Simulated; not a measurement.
# What BaCS3 (built on the sites of a database entry of BaCO3) distorts into

Wanted: the energy along a soft mode of BaCS3 (built on the sites of a database entry of BaCO3) and the structure at the end.

Program: an electronic-structure code. Level of theory: DFT PBEsol, scalar-relativistic, plane waves, PAW. Results are calculated unless marked as measured.

The structure was built from a prototype and need not be the compound's stable phase.

**1. Set-up**

Symmetry: R3m, No. 160, trigonal system. Conventional cell: a = 6.478 Å, b = 6.478 Å, c = 9.141 Å, α = 90.00°, β = 90.00°, γ = 120.00°. Ba has 4 C at 3.16 to 3.74 Å and 12 S at 3.24 to 3.63 Å nearest. Nearest to C lie 6 S at 1.71 to 3.60 Å and 4 Ba at 3.16 to 3.74 Å. S has 2 C at 1.71 to 3.60 Å and 4 Ba at 3.24 to 3.63 Å nearest. Farther neighbours and most contacts between anions are not listed.

Coordinates:

```cif
data_structure
_symmetry_space_group_name_H-M 'R3m:H'
_symmetry_Int_Tables_number 160
_cell_length_a 6.4782
_cell_length_b 6.4782
_cell_length_c 9.1413
_cell_angle_alpha 90.000
_cell_angle_beta 90.000
_cell_angle_gamma 120.000
_cell_volume 332.24
loop_
_atom_site_label
_atom_site_type_symbol
_atom_site_symmetry_multiplicity
_atom_site_Wyckoff_symbol
_atom_site_fract_x
_atom_site_fract_y
_atom_site_fract_z
_atom_site_occupancy
Ba1 Ba 3 a 0.33333 0.66667 0.77238 1
C1 C 3 a 0.33333 0.66667 0.11806 1
S1 S 9 b 0.02836 0.51418 0.11030 1
```

**2. Response at finite wavevector**

The cell comes from relaxations at this level that are not shown. Stability and thermal properties need the whole zone. Linear response on a 2×2×2 q mesh gives force constants as far as a supercell of that size would, and the tensors from the zone-centre run are typed in so that the long-range dipole term is interpolated apart.

Input file input.yaml:

```yaml
crystal:
  lattice:
    - [3.2391003176, 1.8700954403, 3.0470884048]
    - [-3.2391003176, 1.8700954403, 3.0470884048]
    - [0.0, -3.7401908806, 3.0470884048]
  atoms:
    - { symbol: Ba, position: [0.1057154144, 0.1057154144, 0.1057154144] }
    - { symbol: C, position: [0.4513926755, 0.4513926755, 0.4513926755] }
    - { symbol: S, position: [0.1386536028, 0.5961196436, 0.5961196436] }
    - { symbol: S, position: [0.5961196436, 0.1386536028, 0.5961196436] }
    - { symbol: S, position: [0.5961196436, 0.5961196436, 0.1386536028] }
kpoints:
  mp_grid: { grid: [6, 6, 6] }
hamiltonian:
  xc: pbesol
scf:
  occupations: { method: fixed }
output:
  eigenvalues: true
phonons:
  method: dfpt
  qmesh: [2, 2, 2]
  temperatures: { t_max: 1000, t_step: 50 }
  qpath:
    path:
      - [[0.0, 0.0, 0.0], [0.5, 0.5, 0.5], [0.58222208, 0.41777792, 0.5]]
      - [[0.5, -0.41777792, 0.41777792], [0.5, 0.0, 0.0], [0.0, 0.0, 0.0], [0.45888896, -0.45888896, 0.0]]
      - [[0.54111104, 0.0, 0.45888896], [0.5, 0.0, 0.5], [0.0, 0.0, 0.0]]
    npoints: 10
  non_analytic_term:
    high_frequency_dielectric_tensor: [[7.0137, 0.0, 0.0], [0.0, 7.0137, 0.0], [0.0, 0.0, 4.5434]]
    born_effective_charges:
      - { species: Ba, tensor: [[3.0521, 0.0, 0.0], [0.0, 3.0521, 0.0], [0.0, 0.0, 2.6794]] }
      - { species: C, tensor: [[2.8407, 0.0, 0.0], [0.0, 2.8407, 0.0], [0.0, 0.0, -0.963]] }
      - { species: S, tensor: [[-2.3214, -0.6186, 0.1614], [-0.6186, -1.6071, 0.0932], [0.2456, 0.1418, -0.5721]] }
      - { species: S, tensor: [[-2.3214, 0.6186, -0.1614], [0.6186, -1.6071, 0.0932], [-0.2456, 0.1418, -0.5721]] }
      - { species: S, tensor: [[-1.25, 0.0, 0.0], [0.0, -2.6786, -0.1863], [0.0, -0.2836, -0.5721]] }
    source: "zone-centre run at this cell"
```

Command:

```sh
> dft run input.yaml --threads 8 --pin off --max-ram 14336MiB --backend cpu --events-out ev --progress --plain --runs-dir out
```

Numbers of over 12 decimals in the logs are rounded to 6 here.

What it wrote:

```text
Warning: phonons: the dynamical matrix that this run interpolates holds no multipole term above the dipole-dipole one, and a site of this crystal is no centre of inversion, so its interpolated transverse optical and acoustic branches and sound speeds can stay off near Gamma, and the density of states and the thermodynamics with them. What a run solves at a wave vector of phonons.qpoints, Gamma apart, where the deck admits one, is free of this, and under fd what a larger phonons.supercell samples
Engine: dft, aarch64-unknown-linux-gnu
Pseudopotentials: kind: paw
Pseudopotential: Ba, paw, valence charge 10, recommended cutoff 420 eV (normal), Ba.paw
Pseudopotential: C, paw, valence charge 4, recommended cutoff 420 eV (normal), C.paw
Pseudopotential: S, paw, valence charge 6, recommended cutoff 420 eV (normal), S.paw
Functional definition: PBEsol
  exchange = pbesol_x
  correlation = pbesol_c
Crystal: 5 atoms, lattice volume = 110.745 Å³
Basis set: ecut = 420 eV, 2165 PW (Γ), exchange–correlation on 72×72×72 points (8 copies of the dense FFT grid, shifted against one another)
Bands: 21, of which v1, the nominal top of the filled ones, is band 16 counted from 1 (15 counted from 0)
Symmetry: 6 space group operations
k-points: 32 of 216 (time reversal used)
Non-local potential: Ba, projectors of the file, l = 0: 3, l = 1: 2, l = 2: 2, l = 3: 2
Non-local potential: C, projectors of the file, l = 0: 2, l = 1: 2, l = 2: 1
Non-local potential: S, projectors of the file, l = 0: 2, l = 1: 2, l = 2: 2
PAW form: soft (Blöchl's): semilocal exchange-correlation on the pseudo side does not see the compensation charge
PAW frozen core: Ba, regenerated for the run's functional, and the local potential with it (the file was generated under x = pbe(κ = 0.804, μ = 0.219515), c = pbe(β = 0.066725))
PAW frozen core: C, regenerated for the run's functional, and the local potential with it (the file was generated under x = pbe(κ = 0.804, μ = 0.219515), c = pbe(β = 0.066725))
PAW frozen core: S, regenerated for the run's functional, and the local potential with it (the file was generated under x = pbe(κ = 0.804, μ = 0.219515), c = pbe(β = 0.066725))
PAW one-centre angular grid: Ba, 194 points (default); XC on 64 Gauss nodes
PAW one-centre angular grid: C, 110 points (default); XC on 64 Gauss nodes
PAW one-centre angular grid: S, 110 points (default); XC on 64 Gauss nodes
Initial density: superposition of atomic densities (neutral atoms: chi_scale 0, normalization atom), corrected by the library's trained network
Initial wavefunctions: pseudopotential atomic-orbital guess
Functional: x = pbesol(κ = 0.804, μ = 0.123457), c = pbesol(β = 0.046)
SCF iter   1: F=—  HF=-8767.755930 eV  |F-HF|=—  |Δ(HF+E_count)|=         —  Δρ=5.03e-3  dr2=3.91e-2  ethr=1.77e-3  ⟨swp⟩=4.8  Hψ=3172  notcnv=0  defer=88
preconditioner: auto → Resta (q_TF=auto, 2.218 Å⁻¹)  ε∞=4.1  [insulator: Δε(μ)=0.709 eV  Ē_g=11.006 eV  n_scr=20 (ndim 8)  ℏωp=19.3 eV  f_vac=0.000  ε∞_Penn≈4.1]
SCF iter   2: F=—  HF=-8767.745693 eV  |F-HF|=—  |Δ(HF+E_count)|=   1.02e-2  Δρ=2.19e-3  dr2=8.23e-3  ethr=1.22e-4  ⟨swp⟩=2.5  Hψ=1260  notcnv=0  defer=95
SCF iter   3: F=—  HF=-8767.744741 eV  |F-HF|=—  |Δ(HF+E_count)|=   9.52e-4  Δρ=8.98e-4  dr2=1.16e-3  ethr=2.57e-5  ⟨swp⟩=2.6  Hψ=1012  notcnv=0  defer=95
SCF iter   4: F=—  HF=-8767.744731 eV  |F-HF|=—  |Δ(HF+E_count)|=   9.92e-6  Δρ=2.82e-4  dr2=6.43e-5  ethr=3.61e-6  ⟨swp⟩=2.3  Hψ=1173  notcnv=0  defer=95
SCF iter   5: F=—  HF=-8767.744771 eV  |F-HF|=—  |Δ(HF+E_count)|=   3.96e-5  Δρ=6.18e-5  dr2=8.33e-6  ethr=2.01e-7  ⟨swp⟩=2.7  Hψ=1222  notcnv=0  defer=95
SCF iter   6: F=—  HF=-8767.744771 eV  |F-HF|=—  |Δ(HF+E_count)|=   1.44e-7  Δρ=1.24e-5  dr2=1.90e-7  ethr=2.60e-8  ⟨swp⟩=2.0  Hψ=920  notcnv=0  defer=37
SCF iter   7: F=—  HF=-8767.744773 eV  |F-HF|=—  |Δ(HF+E_count)|=   2.13e-6  Δρ=2.85e-6  dr2=1.17e-8  ethr=5.93e-10  ⟨swp⟩=2.0  Hψ=1061  notcnv=0  defer=34
SCF iter   8: F=—  HF=-8767.744773 eV  |F-HF|=—  |Δ(HF+E_count)|=   1.86e-9  Δρ=5.14e-7  dr2=3.43e-10  ethr=3.66e-11  ⟨swp⟩=2.1  Hψ=1037  notcnv=0  defer=34
SCF iter   9: F=—  HF=-8767.744773 eV  |F-HF|=—  |Δ(HF+E_count)|=  3.04e-10  Δρ=1.03e-7  dr2=1.38e-11  ethr=1.07e-12  ⟨swp⟩=2.4  Hψ=1154  notcnv=0  defer=34
SCF iter  10: F=-8767.744773 eV  HF=-8767.744773 eV  |F-HF|=5.46e-12  |Δ(HF+E_count)|=  1.27e-11  Δρ=1.64e-8  dr2=4.43e-13  ethr=1.00e-12  ⟨swp⟩=11.6  Hψ=4950  notcnv=0
SCF 1 converged in 10 iterations: F = -8767.744773 eV  dr2 = 4.43e-13
  greatest PAW one-centre occupation: 0.954 electrons in one spin orbital (limit 2), on the Ba atom at site 0 (counted from 0), in its partial waves of l = 0
NSCF: frozen V_eff on 32 k-points
NSCF: frozen V_eff on 112 k-points
DFPT response loops at q = (0, 0, 0) (fractional): preconditioner auto → Resta (q_TF=auto, 2.218 Å⁻¹)  ε∞=9.3 (no band partly filled); β = 1.00, the filter's whole step (`scf.mixing.beta` (0.50) is not read by the response loops at its default; to damp them type it under 1.00, their step now; it binds the ground state too); Broyden in place of MSR1
NSCF: frozen V_eff on 224 k-points
DFPT response loops at q = (0, 0, -0.5) (fractional): mixed as the last ones told, above
NSCF: frozen V_eff on 224 k-points
DFPT response loops at q = (0, -0.5, -0.5) (fractional): mixed as the last ones told, above
NSCF: frozen V_eff on 224 k-points
DFPT response loops at q = (-0.5, -0.5, -0.5) (fractional): mixed as the last ones told, above
SCF converged after 10 iterations
Free energy (F): -8767.744773 eV
Harris-Foulkes:  -8767.744773 eV  (|F-HF|=5.46e-12)
Internal energy: -8767.744773 eV  (E = F + TS)
E sigma→0 (E₀):  -8767.744773 eV
Fermi energy:    6.738064 eV
--- Per-component energies (eV) ---
  E_band       = -61.735709
  E_kinetic    = 577.976262
  E_local      = -795.970502  (includes V_loc(G=0)·N_el)
  E_nonlocal   = 171.375471
  E_hartree    = 250.027559
  E_xc         = -502.968505
  E_vxc        = -457.004404  (∫ρ·V_xc dr)
  E_paw        = -6987.925586  (= ΣΔE_a)
  E_vpaw       = -58.167665  (= ΣTr[D̂ρ^β])
  E_aug_tail   = 0.000009  (compensation charges beyond the density's cutoff)
  E_ewald      = -1480.617862
  E_core_change = 0.358382  (= ΣΔE_core)
  E_smearing   = -0.000000  (= −TS)
  E_closure    = 0.000000  (closes the sum)
  Σ components = -8767.744773   (vs F -8767.744773, Δ=0.00e0)
--- Band table (eV; the first three rows and the last of 32) ---
  k-point 0: bands = [... 12 lower, 4.3965, 5.7166, 5.7166, 5.9799, 8.1980, 9.1461, 9.1461, 9.2093, ... 1 higher]
  k-point 1: bands = [... 12 lower, 4.4656, 5.4588, 5.5089, 5.8011, 8.2092, 9.3047, 9.5209, 9.5866, ... 1 higher]
  k-point 2: bands = [... 12 lower, 4.3327, 5.2011, 5.2073, 5.4512, 8.3919, 9.7316, 10.3059, 10.5838, ... 1 higher]
  k-point 31: bands = [... 12 lower, 4.8288, 6.2056, 6.2056, 6.7381, 7.4291, 9.3914, 10.9079, 10.9079, ... 1 higher]
--- Phonons (Γ-DFPT): 6 representative perturbations + reference (Σ response iterations 18) ---
  ASR residual: 1.946e-5 → 0.000e0 eV/Å²; symmetrization residual: 1.301e-6 eV/Å²
  ASR residual per site (eV/Å²): 4.04e-6 3.29e-6 1.89e-5 1.89e-5 1.95e-5
  Γ frequencies (cm⁻¹): 0.00 0.00 0.00 54.47 107.61 107.61 123.20 123.20 129.47 300.90 300.90 489.26 524.55 906.23 906.23
--- Phonons (arbitrary-q DFPT): 4 irreducible q on the 2×2×2 mesh ---
  q = [0.0000, 0.0000, 0.0000] (star 1, of the zone-centre solve; hermiticity 8.57e-8, symmetrization 6.47e-10): -0.00 -0.00 -0.00 54.47 107.61 107.61 123.20 123.20 129.47 300.90 300.90 489.26 524.55 906.23 906.23
  q = [0.0000, 0.0000, -0.5000] (star 3, 12 solved perturbations in 948 linear systems a pass and spin channel, the states on 112 of 216 k-point pairs; hermiticity 6.76e-8, symmetrization 2.37e-14): 41.12 41.41 77.31 91.62 105.10 111.83 128.26 141.08 156.56 295.25 311.81 486.15 518.52 891.90 934.21
  q = [0.0000, -0.5000, -0.5000] (star 3, 9 solved perturbations in 876 linear systems a pass and spin channel, the states on 112 of 216 k-point pairs; hermiticity 5.25e-8, symmetrization 2.33e-12): 35.17 47.30 67.27 83.11 111.84 112.84 117.08 151.37 152.48 291.39 316.40 489.39 517.42 921.54 923.24
  q = [-0.5000, -0.5000, -0.5000] (star 1, 6 solved perturbations in 380 linear systems a pass and spin channel, the states on 112 of 216 k-point pairs; hermiticity 4.84e-8, symmetrization 5.61e-9): -54.93 -54.93 49.01 80.04 80.04 110.19 129.42 129.42 151.96 301.28 301.28 498.43 522.62 942.65 942.65
  sum rule: each row above includes the acoustic sum rule's correction from the zone centre's row sums; it moved no ω² by more than (0.42 cm⁻¹)²
  mesh force constants: q→R imaginary residual 0.00e0; ASR residual 1.946e-5 → 0.000e0 eV/Å²; symmetrization residual 4.263e-14 eV/Å²
  interpolated dispersion: 74 rows × 15 modes
  density of states and harmonic sums: on the 14×14×14 q-mesh, interpolated from the force constants of a 2×2×2 supercell (with the dipole–dipole term of supplied tensors)
  largest difference from the sums on the solved wave vectors: F 1.20e-1 eV, S 1.57e-4 and C_V 3.74e-5 eV/K
  zero-point energy: 0.267076 eV/cell   skipped modes (ω ≤ 0): 70, of them read as no rigid motion or as one in doubt: 67 (1.895e-1 modes/cell left out, lowest -54.93 cm⁻¹)   left out of the sums: 1.27e-2 of the cell's modes: C_V's classical limit lies that fraction below 3 k_B per atom; for a crystal, a wire or a layer, F and S can be off by more, and a phonons.interpolated_qmesh denser along its periods is the remedy for the sampling
```

The job ended after 2.3 min (8 threads of Arm Neoverse N1, shared host; peak memory 1.1 GiB).

Numbers from this step:

```
gap on the k-mesh                                       : 0.6910 eV
volume per atom                                         : 22.15 Å³
sum-rule residual before enforcement                    : 1.95e-5 eV/Å²
lowest frequency on the path                            : -54.93 cm⁻¹
point group                                             : 3m
highest frequency on the path or at a solved wavevector : 942.6 cm⁻¹
highest optical mode at the zone centre (no LO-TO term) : 906.2 cm⁻¹
lowest optical zone-centre mode                         : 54.47 cm⁻¹
lowest mode on the q mesh (acoustic modes at Γ apart)   : -54.93 cm⁻¹
```

Frequencies (cm⁻¹) solved at each irreducible wavevector; negative means imaginary. Frequencies by wavevector, by row:

```csv
q in reciprocal lattice units,star,mode 1,mode 2,mode 3,mode 4,mode 13,mode 14,mode 15
0 0 0,1,0,0,0,54.5,524.5,906.2,906.2
0 0 -0.5,3,41.1,41.4,77.3,91.6,518.5,891.9,934.2
0 -0.5 -0.5,3,35.2,47.3,67.3,83.1,517.4,921.5,923.2
-0.5 -0.5 -0.5,1,-54.9,-54.9,49,80,522.6,942.6,942.6
```

Interpolated from a 2×2×2 q mesh, with the LO-TO term (at Γ the limit along the path; where Γ stands inside the path, tables give the limit on arrival). Phonon branches along the path, in cm⁻¹:

| point | branch 1 | branch 2 | branch 3 | branch 4 | branch 12 | branch 13 | branch 14 | branch 15 |
| --- | --- | --- | --- | --- | --- | --- | --- | --- |
| Γ | 0 | 0 | 0 | 108 | 492 | 528 | 906 | 906 |
| halfway | 29 | 29 | 58 | 94 | 494 | 526 | 923 | 923 |
| T | -55 | -55 | 49 | 80 | 498 | 523 | 943 | 943 |
| halfway | -54 | -51 | 49 | 80 | 498 | 522 | 942 | 942 |
| H2 | -51 | -40 | 49 | 80 | 497 | 522 | 939 | 940 |
| jump to H0 | -51 | -40 | 49 | 80 | 497 | 522 | 939 | 940 |
| halfway | 42 | 53 | 71 | 84 | 488 | 517 | 915 | 925 |
| L | 41 | 41 | 77 | 92 | 486 | 518 | 892 | 934 |
| halfway | 27 | 32 | 66 | 72 | 488 | 522 | 899 | 934 |
| Γ | 0 | 0 | 0 | 64 | 490 | 525 | 906 | 934 |
| halfway | 21 | 54 | 68 | 77 | 486 | 519 | 901 | 930 |
| S0 | 36 | 48 | 69 | 83 | 489 | 517 | 920 | 924 |
| jump to S2 | 36 | 48 | 69 | 83 | 489 | 517 | 920 | 924 |
| halfway | 36 | 48 | 68 | 83 | 489 | 517 | 921 | 923 |
| F | 35 | 47 | 67 | 83 | 489 | 517 | 922 | 923 |
| halfway | 43 | 43 | 67 | 89 | 490 | 522 | 914 | 921 |
| Γ | 0 | 0 | 0 | 77 | 490 | 526 | 906 | 924 |

Symmetry leaves 4 wavevectors to solve. The lowest mode among them, the acoustic zeros apart, lies at q = (-0.5, -0.5, -0.5) and is imaginary, 54.9i cm⁻¹, so the energy falls along it.

**3. The mode frozen in, largest atomic shift 0 Å**

The mode followed lies at q = (-0.5, -0.5, -0.5) with frequency 54.9i cm⁻¹ and is 2-fold degenerate, the softest among the wavevectors solved. At small amplitude the distorted cell has space group no. 1 by a symmetry search on the positions. The undistorted cell that holds it gives the zero of energy on the same k mesh.

System of this step: BaCS3 (built on the sites of a database entry of BaCO3). Symmetry: R3m, No. 160, trigonal system. Conventional cell: a = 6.478 Å, b = 6.478 Å, c = 9.141 Å, α = 90.00°, β = 90.00°, γ = 120.00°. Ba has 4 C at 3.16 to 3.74 Å and 12 S at 3.24 to 3.63 Å nearest. Nearest to C lie 6 S at 1.71 to 3.60 Å and 4 Ba at 3.16 to 3.74 Å. S has 2 C at 1.71 to 3.60 Å and 4 Ba at 3.24 to 3.63 Å nearest. Farther neighbours and most contacts between anions are not listed.

Input file input.yaml:

```yaml
crystal:
  lattice:
    - [6.4782006351, 0.0, 0.0]
    - [3.2391003176, 5.6102863208, 0.0]
    - [0.0, 3.7401908806, 6.0941768097]
  atoms:
    - { symbol: Ba, position: [0.0528577072, 0.8942845856, 0.1585731216] }
    - { symbol: Ba, position: [0.5528577072, 0.8942845856, 0.6585731216] }
    - { symbol: C, position: [0.2256963377, 0.5486073245, 0.6770890132] }
    - { symbol: C, position: [0.7256963377, 0.5486073245, 0.1770890132] }
    - { symbol: S, position: [0.0693268014, 0.4038803564, 0.665446445] }
    - { symbol: S, position: [0.5693268014, 0.4038803564, 0.165446445] }
    - { symbol: S, position: [0.5267928422, 0.4038803564, 0.665446445] }
    - { symbol: S, position: [0.0267928422, 0.4038803564, 0.165446445] }
    - { symbol: S, position: [0.0693268014, 0.8613463972, 0.665446445] }
    - { symbol: S, position: [0.5693268014, 0.8613463972, 0.165446445] }
kpoints:
  mp_grid: { grid: [6, 6, 6] }
hamiltonian:
  xc: pbesol
scf:
  occupations: { method: gaussian, width: 0.02 }
output:
  forces: true
  stress: true
  eigenvalues: true
```

What it wrote:

```text
[...]
Crystal: 10 atoms, lattice volume = 221.490 Å³
Basis set: ecut = 420 eV, 4323 PW (Γ), exchange–correlation on 90×90×96 points (8 copies of the dense FFT grid, shifted against one another)
Bands: 42, of which v1, the nominal top of the filled ones, is band 32 counted from 1 (31 counted from 0)
Symmetry: 12 space group operations
[...]
k-point 0: bands = [... 28 lower, 5.9798, 6.2054, 6.2054, 6.7379, 7.4291, 8.1979, 9.1461, 9.1461, ... 4 higher]
  k-point 1: bands = [... 28 lower, 5.9978, 5.9978, 6.0242, 6.6793, 7.5332, 7.9728, 9.2388, 9.3085, ... 4 higher]
  k-point 2: bands = [... 28 lower, 5.5905, 5.5905, 6.1494, 6.5259, 7.6503, 7.6807, 9.2910, 9.3903, ... 4 higher]
  k-point 31: bands = [... 28 lower, 5.1671, 5.1671, 5.7194, 5.7194, 8.3911, 8.3911, 10.8554, 10.8554, ... 4 higher]
[key lines of the parts left out:]
SCF converged after 7 iterations
Free energy (F): -17535.489845 eV
Fermi energy:    7.083520 eV
P = ⅓ Tr σ = -0.0020 GPa (-0.020 kbar)
```

Run time: 6.1 s. Hardware: 8 threads; peak memory 0.85 GiB.

This step gave:

* pressure: -0.001967 GPa
* gap on the k-mesh: 0.6912 eV
* energy from the undistorted cell: 0 meV/atom

At this level the gap is 0.69 eV on the k-mesh of the self-consistent run, which can miss the band edges.

**4. The mode frozen in, largest atomic shift 0.32 Å**

The atoms are moved along the unstable eigenvector, the largest shift by 0.32 Å, with the cell fixed.

Input file input.yaml:

```yaml
crystal:
  lattice:
    - [6.4782006351, 0.0, 0.0]
    - [3.2391003176, 5.6102863208, 0.0]
    - [0.0, 3.7401908806, 6.0941768097]
  atoms:
    - { symbol: Ba, position: [0.0308337361, 0.9062988393, 0.1585731216] }
    - { symbol: Ba, position: [0.5748816783, 0.882270332, 0.6585731216] }
    - { symbol: C, position: [0.2592323578, 0.5303131555, 0.6770890132] }
    - { symbol: C, position: [0.6921603176, 0.5669014936, 0.1770890132] }
    - { symbol: S, position: [0.0944492015, 0.4007737826, 0.6464584125] }
    - { symbol: S, position: [0.5442044013, 0.4069869302, 0.1844344775] }
    - { symbol: S, position: [0.5752333625, 0.3573804793, 0.7072250346] }
    - { symbol: S, position: [-0.0216476781, 0.4503802335, 0.1236678554] }
    - { symbol: S, position: [0.0933620508, 0.8577122604, 0.6426558879] }
    - { symbol: S, position: [0.5452915519, 0.8649805341, 0.1882370021] }
kpoints:
  mp_grid: { grid: [6, 6, 6] }
hamiltonian:
  xc: pbesol
scf:
  occupations: { method: gaussian, width: 0.02 }
output:
  forces: true
  stress: true
  eigenvalues: true
```

What it wrote:

```text
[...]
Crystal: 10 atoms, lattice volume = 221.490 Å³
Basis set: ecut = 420 eV, 4323 PW (Γ), exchange–correlation on 90×90×96 points (8 copies of the dense FFT grid, shifted against one another)
Bands: 42, of which v1, the nominal top of the filled ones, is band 32 counted from 1 (31 counted from 0)
Symmetry: 1 space group operations
[...]
k-point 0: bands = [... 28 lower, 5.8781, 5.9002, 6.0807, 6.5218, 7.5184, 8.2596, 9.0910, 9.3208, ... 5 higher]
  k-point 1: bands = [... 28 lower, 5.7714, 5.8266, 6.0504, 6.4867, 7.6072, 8.0531, 9.1523, 9.2718, ... 5 higher]
  k-point 2: bands = [... 28 lower, 5.5125, 5.5995, 6.1141, 6.3912, 7.7185, 7.7798, 9.2293, 9.3112, ... 5 higher]
  k-point 111: bands = [... 28 lower, 5.1845, 5.1974, 5.3251, 6.1101, 7.9046, 8.5093, 9.9773, 10.0458, ... 5 higher]
[key lines of the parts left out:]
SCF converged after 8 iterations
Free energy (F): -17535.533544 eV
Fermi energy:    7.020101 eV
P = ⅓ Tr σ = -0.3180 GPa (-3.180 kbar)
```

Elapsed: 24 s, on 8 threads; peak memory 1.2 GiB; 3.1 min of CPU time.

This step gave:

```
pressure                         : -0.3180 GPa
gap on the k-mesh                : 0.9966 eV
energy from the undistorted cell : -4.37 meV/atom
```

The energy, extrapolated to zero smearing, is -4.37 meV/atom against the undistorted cell.

The run ends at a pressure of -0.32 GPa, with forces up to 0.42 eV/Å.

(Continued in part 2 of 2.)

[Logs are printed without paths, hosts, clocks, repeated set-up lines and the standing remarks that a program may print on its own settings, such as how far it seeks lower states.]

[Hosts, paths, dates, database ids (printed as entryN), source tags and the programs' standing remarks are cut or masked in the printed files.]
